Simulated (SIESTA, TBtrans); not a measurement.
# Green-function transport: 9 atomic layers of ZnSe(001), Se-terminated, between Pd(100) leads (relaxed at zero bias, lead layers held), part 2 of 2

A study of how the conductance of 9 atomic layers of ZnSe(001), Se-terminated, between Pd(100) leads (relaxed at zero bias, lead layers held) changes with the level of theory. The current runs along the third cell vector; the first and last atoms are layers of the leads.

SIESTA 5.4.2 and TBtrans 5.4.2; PBE, numerical atomic orbitals (DZP), PseudoDojo norm-conserving files converted to PSML; other levels are named step by step (the session's first sound run).

So far, conductance (G₀): step 5 (T(E) at 0 V, case PBE, DZP, periodic) 0.0171. Also open channels of the lead: step 5 3.16.

In doubt: a PseudoDojo file used here is known to give poor structures and forces (steps 6, 7), which bears on pressures, cells, forces and phonons.

### Step 6. The junction at zero bias, case basis SZP

This step: PBE, numerical atomic orbitals (SZP), PseudoDojo norm-conserving files converted to PSML; periodic run of the junction (SIESTA 5.4.2).

Changed here: basis SZP. A smaller basis is cheaper as a rule and a larger one more complete; the conductance shows what that is worth. The electrode was run again at this level first.

The input, DEV.fdf:

```
SystemLabel DEV
NumberOfAtoms 35
NumberOfSpecies 3
%block ChemicalSpeciesLabel
  1 46 Pd
  2 34 Se
  3 30 Zn
%endblock ChemicalSpeciesLabel
LatticeConstant 1.0 Ang
%block LatticeVectors
  3.940000 0.000000 0.000000
  0.000000 3.940000 0.000000
  0.000000 0.000000 39.026839
%endblock LatticeVectors
AtomicCoordinatesFormat Ang
%block AtomicCoordinatesAndAtomicSpecies
  0.000000 0.000000 0.985000 1
  1.970000 1.970000 0.985000 1
  1.970000 0.000000 2.955000 1
  0.000000 1.970000 2.955000 1
  0.000000 0.000000 4.925000 1
  1.970000 1.970000 4.925000 1
  1.970000 0.000000 6.895000 1
  0.000000 1.970000 6.895000 1
  -0.000000 0.000000 8.881677 1
  1.970000 1.970000 8.825675 1
  1.970000 0.000000 10.748637 1
  0.000000 1.970000 10.914949 1
  0.000000 0.000000 12.604052 2
  1.970000 0.000000 14.122324 3
  1.970000 1.970000 15.592940 2
  -0.000000 1.970000 17.063515 3
  -0.000000 -0.000000 18.529584 2
  1.970000 0.000000 19.994962 3
  1.970000 1.970000 21.465555 2
  0.000000 1.970000 22.934705 3
  0.000000 -0.000000 24.452451 2
  1.970000 -0.000000 26.141126 1
  0.000000 1.970000 26.308593 1
  -0.000000 0.000000 28.175275 1
  1.970000 1.970000 28.233328 1
  1.970000 -0.000000 30.168879 1
  -0.000000 1.970000 30.162379 1
  0.000000 0.000000 32.131839 1
  1.970000 1.970000 32.131839 1
  1.970000 0.000000 34.101839 1
  0.000000 1.970000 34.101839 1
  0.000000 0.000000 36.071839 1
  1.970000 1.970000 36.071839 1
  1.970000 0.000000 38.041839 1
  0.000000 1.970000 38.041839 1
%endblock AtomicCoordinatesAndAtomicSpecies
XC.Functional GGA
XC.Authors PBE
PAO.BasisSize SZP
PAO.EnergyShift 0.01 Ry
PAO.SplitNorm 0.15
Mesh.Cutoff 300 Ry
ElectronicTemperature 300 K
Spin non-polarized
MaxSCFIterations 200
SCF.MustConverge true
SCF.DM.Tolerance 0.0001
SCF.H.Tolerance 0.001 eV
SCF.Mixer.Method Pulay
SCF.Mixer.Weight 0.05
SCF.Mixer.History 10
WriteMullikenPop 1
%block kgrid.MonkhorstPack
  8 0 0 0.0
  0 8 0 0.0
  0 0 2 0.0
%endblock kgrid.MonkhorstPack
%block TS.Elecs
  Left
  Right
%endblock TS.Elecs
%block TS.Elec.Left
  HS ELEC.TSHS
  DM-init bulk
  chemical-potential Left
  semi-inf-direction -A3
  electrode-position 1
  bulk true
  Eta 0.0001 eV
  Out-of-core true
  tbt.Out-of-core false
%endblock TS.Elec.Left
%block TS.Elec.Right
  HS ELEC.TSHS
  DM-init bulk
  chemical-potential Right
  semi-inf-direction +A3
  electrode-position end -1
  bulk true
  Eta 0.0001 eV
  Out-of-core true
  tbt.Out-of-core false
%endblock TS.Elec.Right
%block TS.ChemPots
  Left
  Right
%endblock TS.ChemPots
%block TS.ChemPot.Left
  mu V/2
  contour.eq
    begin
      C-Left
      T-Left
    end
%endblock TS.ChemPot.Left
%block TS.Contour.C-Left
  part circle
  from -150.0 eV + V/2 to -10 kT + V/2
  points 40
  method g-legendre
%endblock TS.Contour.C-Left
%block TS.Contour.T-Left
  part tail
  from prev to inf
  points 10
  method g-fermi
%endblock TS.Contour.T-Left
%block TS.ChemPot.Right
  mu -V/2
  contour.eq
    begin
      C-Right
      T-Right
    end
%endblock TS.ChemPot.Right
%block TS.Contour.C-Right
  part circle
  from -150.0 eV - V/2 to -10 kT - V/2
  points 40
  method g-legendre
%endblock TS.Contour.C-Right
%block TS.Contour.T-Right
  part tail
  from prev to inf
  points 10
  method g-fermi
%endblock TS.Contour.T-Right
TS.Elecs.Neglect.Principal true
TS.Contours.Eq.Pole 2.5 eV
%block TS.Contours.nEq
  neq
%endblock TS.Contours.nEq
%block TS.Contour.nEq.neq
  part line
  from -|V|/2 - 5 kT to |V|/2 + 5 kT
  delta 0.02 eV
  method mid-rule
%endblock TS.Contour.nEq.neq
Diag.ParallelOverK true
SaveElectrostaticPotential true
DM.UseSaveDM true
SolutionMethod diagon
TS.HS.Save true
```

The run is started by

```
OMP_NUM_THREADS=1 mpirun -n 4 siesta DEV.fdf > szp.scf0.out
```

Elapsed: 7.5 min, on 4 MPI ranks of Arm Neoverse V2, shared host; peak memory 1.3 GiB.

Numbers from this step:

```yaml
free_energy: -135057.1177 eV
fermi_energy: -4.570 eV
orbitals: 460
lead_step: -0.004439 eV
```

Counted from each run's Fermi level, the end layer's on-site energies lie 0.0044 eV from those of the bulk electrode, a small step on average.

### Step 7. Transmission at zero bias, case basis SZP

This step: PBE, numerical atomic orbitals (SZP), PseudoDojo norm-conserving files converted to PSML; Hamiltonian of the periodic cell between leads' self-energies (TBtrans 5.4.2).

The input, TBT.fdf:

```
TS.Voltage 0 eV
TBT.HS DEV.TSHS
%block TBT.k
  14 0 0 0.0
  0 14 0 0.0
  0 0 1 0.0
%endblock TBT.k
%block TBT.Contour.line
  from -1.02 eV to 1.02 eV
  delta 0.04 eV
  method mid-rule
%endblock TBT.Contour.line
TBT.T.Bulk true
TBT.DOS.Gf true
TBT.T.Eig 0
TBT.Elecs.Eta 0.0001 eV
%include DEV.fdf
```

The run is started by

```
OMP_NUM_THREADS=1 mpirun -n 4 tbtrans TBT.fdf > szp.tbt0.out
```

Wall time 2.3 min (4 MPI ranks); peak memory 0.21 GiB.

This step gave:

| Property | Result |
| --- | --- |
| transmission at the Fermi level | 0.006079 |
| open channels of the lead | 3.078 |
| conductance | 0.005385 G₀ |
| conductance per area | 2.69e12 S/m² |

One spin. Table of transmission by energy, zero at the Fermi level:

```
energy (eV)  transmission
     -1.000       0.00491
     -0.920       0.00440
     -0.800       0.00459
     -0.720       0.00432
     -0.600       0.00435
     -0.520       0.00461
     -0.440       0.00393
     -0.320       0.00464
     -0.240       0.00663
     -0.160       0.00495
     -0.120        0.0109
     -0.040       0.00541
      0.000       0.00608
      0.040       0.00417
      0.120        0.0141
      0.160       0.00375
      0.200       0.00755
      0.240       0.00373
      0.320       0.00409
      0.440       0.00324
      0.520       0.00169
      0.600       0.00165
      0.720       0.00175
      0.800       0.00187
      0.920       0.00215
      1.000       0.00239
```

The conductance is 0.00538 G0, 0.32 times that of the case PBE, DZP, periodic. That is a thermal mean; T at the Fermi level itself gives 0.00608 G0, and T(E) is not smooth near it. Per area that is a resistance of 0.372 Ω µm².

### Step 8. Levels compared

This step: transmission of one junction over levels of basis, functional and code, with cost (SIESTA post-processed).

The levels are set side by side. They share one geometry, unless a row names other leads, so they differ by the settings that each row names.

Times from shared hosts. Ladder, by row:

```
             level  program  T at E_F, sum over listed spins  conductance (G0)  r.m.s. of T(E) from the first row  core-minutes, all zero-bias steps
PBE, DZP, periodic  TBtrans                          0.01528           0.01707                                  0                              86.35
         basis SZP  TBtrans                         0.006079          0.005385                           0.009902                              39.89
```

1e-10 stands for smaller values and for energies where a level's lead has no channel. Table of transmission by energy, zero at the Fermi level:

```
energy (eV)  PBE, DZP, periodic  basis SZP
     -1.000             0.00925    0.00491
     -0.960             0.00883    0.00471
     -0.880             0.00939    0.00475
     -0.840             0.00943    0.00476
     -0.800             0.00843    0.00459
     -0.720             0.00965    0.00432
     -0.680             0.00942    0.00408
     -0.640             0.00975    0.00431
     -0.560             0.00968    0.00434
     -0.520             0.00998    0.00461
     -0.440              0.0106    0.00393
     -0.400              0.0118    0.00407
     -0.360              0.0131    0.00476
     -0.280              0.0146    0.00491
     -0.240              0.0163    0.00663
     -0.200              0.0164    0.00577
     -0.120              0.0370     0.0109
     -0.080              0.0194    0.00553
     -0.040              0.0169    0.00541
      0.000              0.0153    0.00608
      0.040              0.0149    0.00417
      0.080              0.0293    0.00340
      0.120              0.0127     0.0141
      0.200              0.0237    0.00755
      0.240             0.00946    0.00373
      0.280             0.00438    0.00365
      0.360             0.00526    0.00198
      0.400             0.00627    0.00215
      0.440             0.00813    0.00324
      0.520             0.00652    0.00169
      0.560             0.00695    0.00166
      0.640             0.00818    0.00167
      0.680             0.00896    0.00170
      0.720             0.00987    0.00175
      0.800              0.0121    0.00187
      0.840              0.0135    0.00194
      0.880              0.0151    0.00205
      0.960              0.0189    0.00227
      1.000              0.0211    0.00239
```

### Step 9. Summary of results

| Property | Result |
| --- | --- |
| conductance, PBE, DZP, periodic | 0.0171 G₀ |
| conductance, basis SZP | 0.00538 G₀ |
| largest force component left on a free atom in the relaxation shown, at its settings | 0.0486 eV/Å |

In words: The conductance is 0.0171 G0 by PBE, DZP, periodic and spans 0.00538 (basis SZP) to 0.0171 G0 (PBE, DZP, periodic) over the 2 levels of the ladder counted here; side tests aren't counted. So the choice decides the result. In the case PBE, DZP, periodic the junction passes 0.54 % of what the lead's channels allow. Among rungs that give a conductance the cost spans 40 to 86 core-minutes on shared hosts, where costs within about 30 % count as alike and the number of cycles enters too; no other level comes within 10 % of the conductance by PBE, DZP, periodic. In the case PBE, DZP, periodic T(E) doesn't run one way near the Fermi level; it lies from 0.015 to 0.029 within 0.08 eV. The transverse mesh and the energy step were not refined, so the conductance is not shown to be converged. The barrier is strained to the lead's lattice, with one termination and registry; semilocal functionals give it too small a gap. Of the session's 8 records, 1 is not shown: repeated electrode runs and relaxations, cycles of the same form as earlier ones, some side tests of settings, or summaries that rest on unsound runs.

[Logs are printed without paths, hosts, clocks, repeated set-up lines and the standing remarks that a program may print on its own settings, such as how far it seeks lower states.]

[Hosts, paths, dates, database ids (printed as entryN), source tags and the programs' standing remarks are cut or masked in the printed files.]
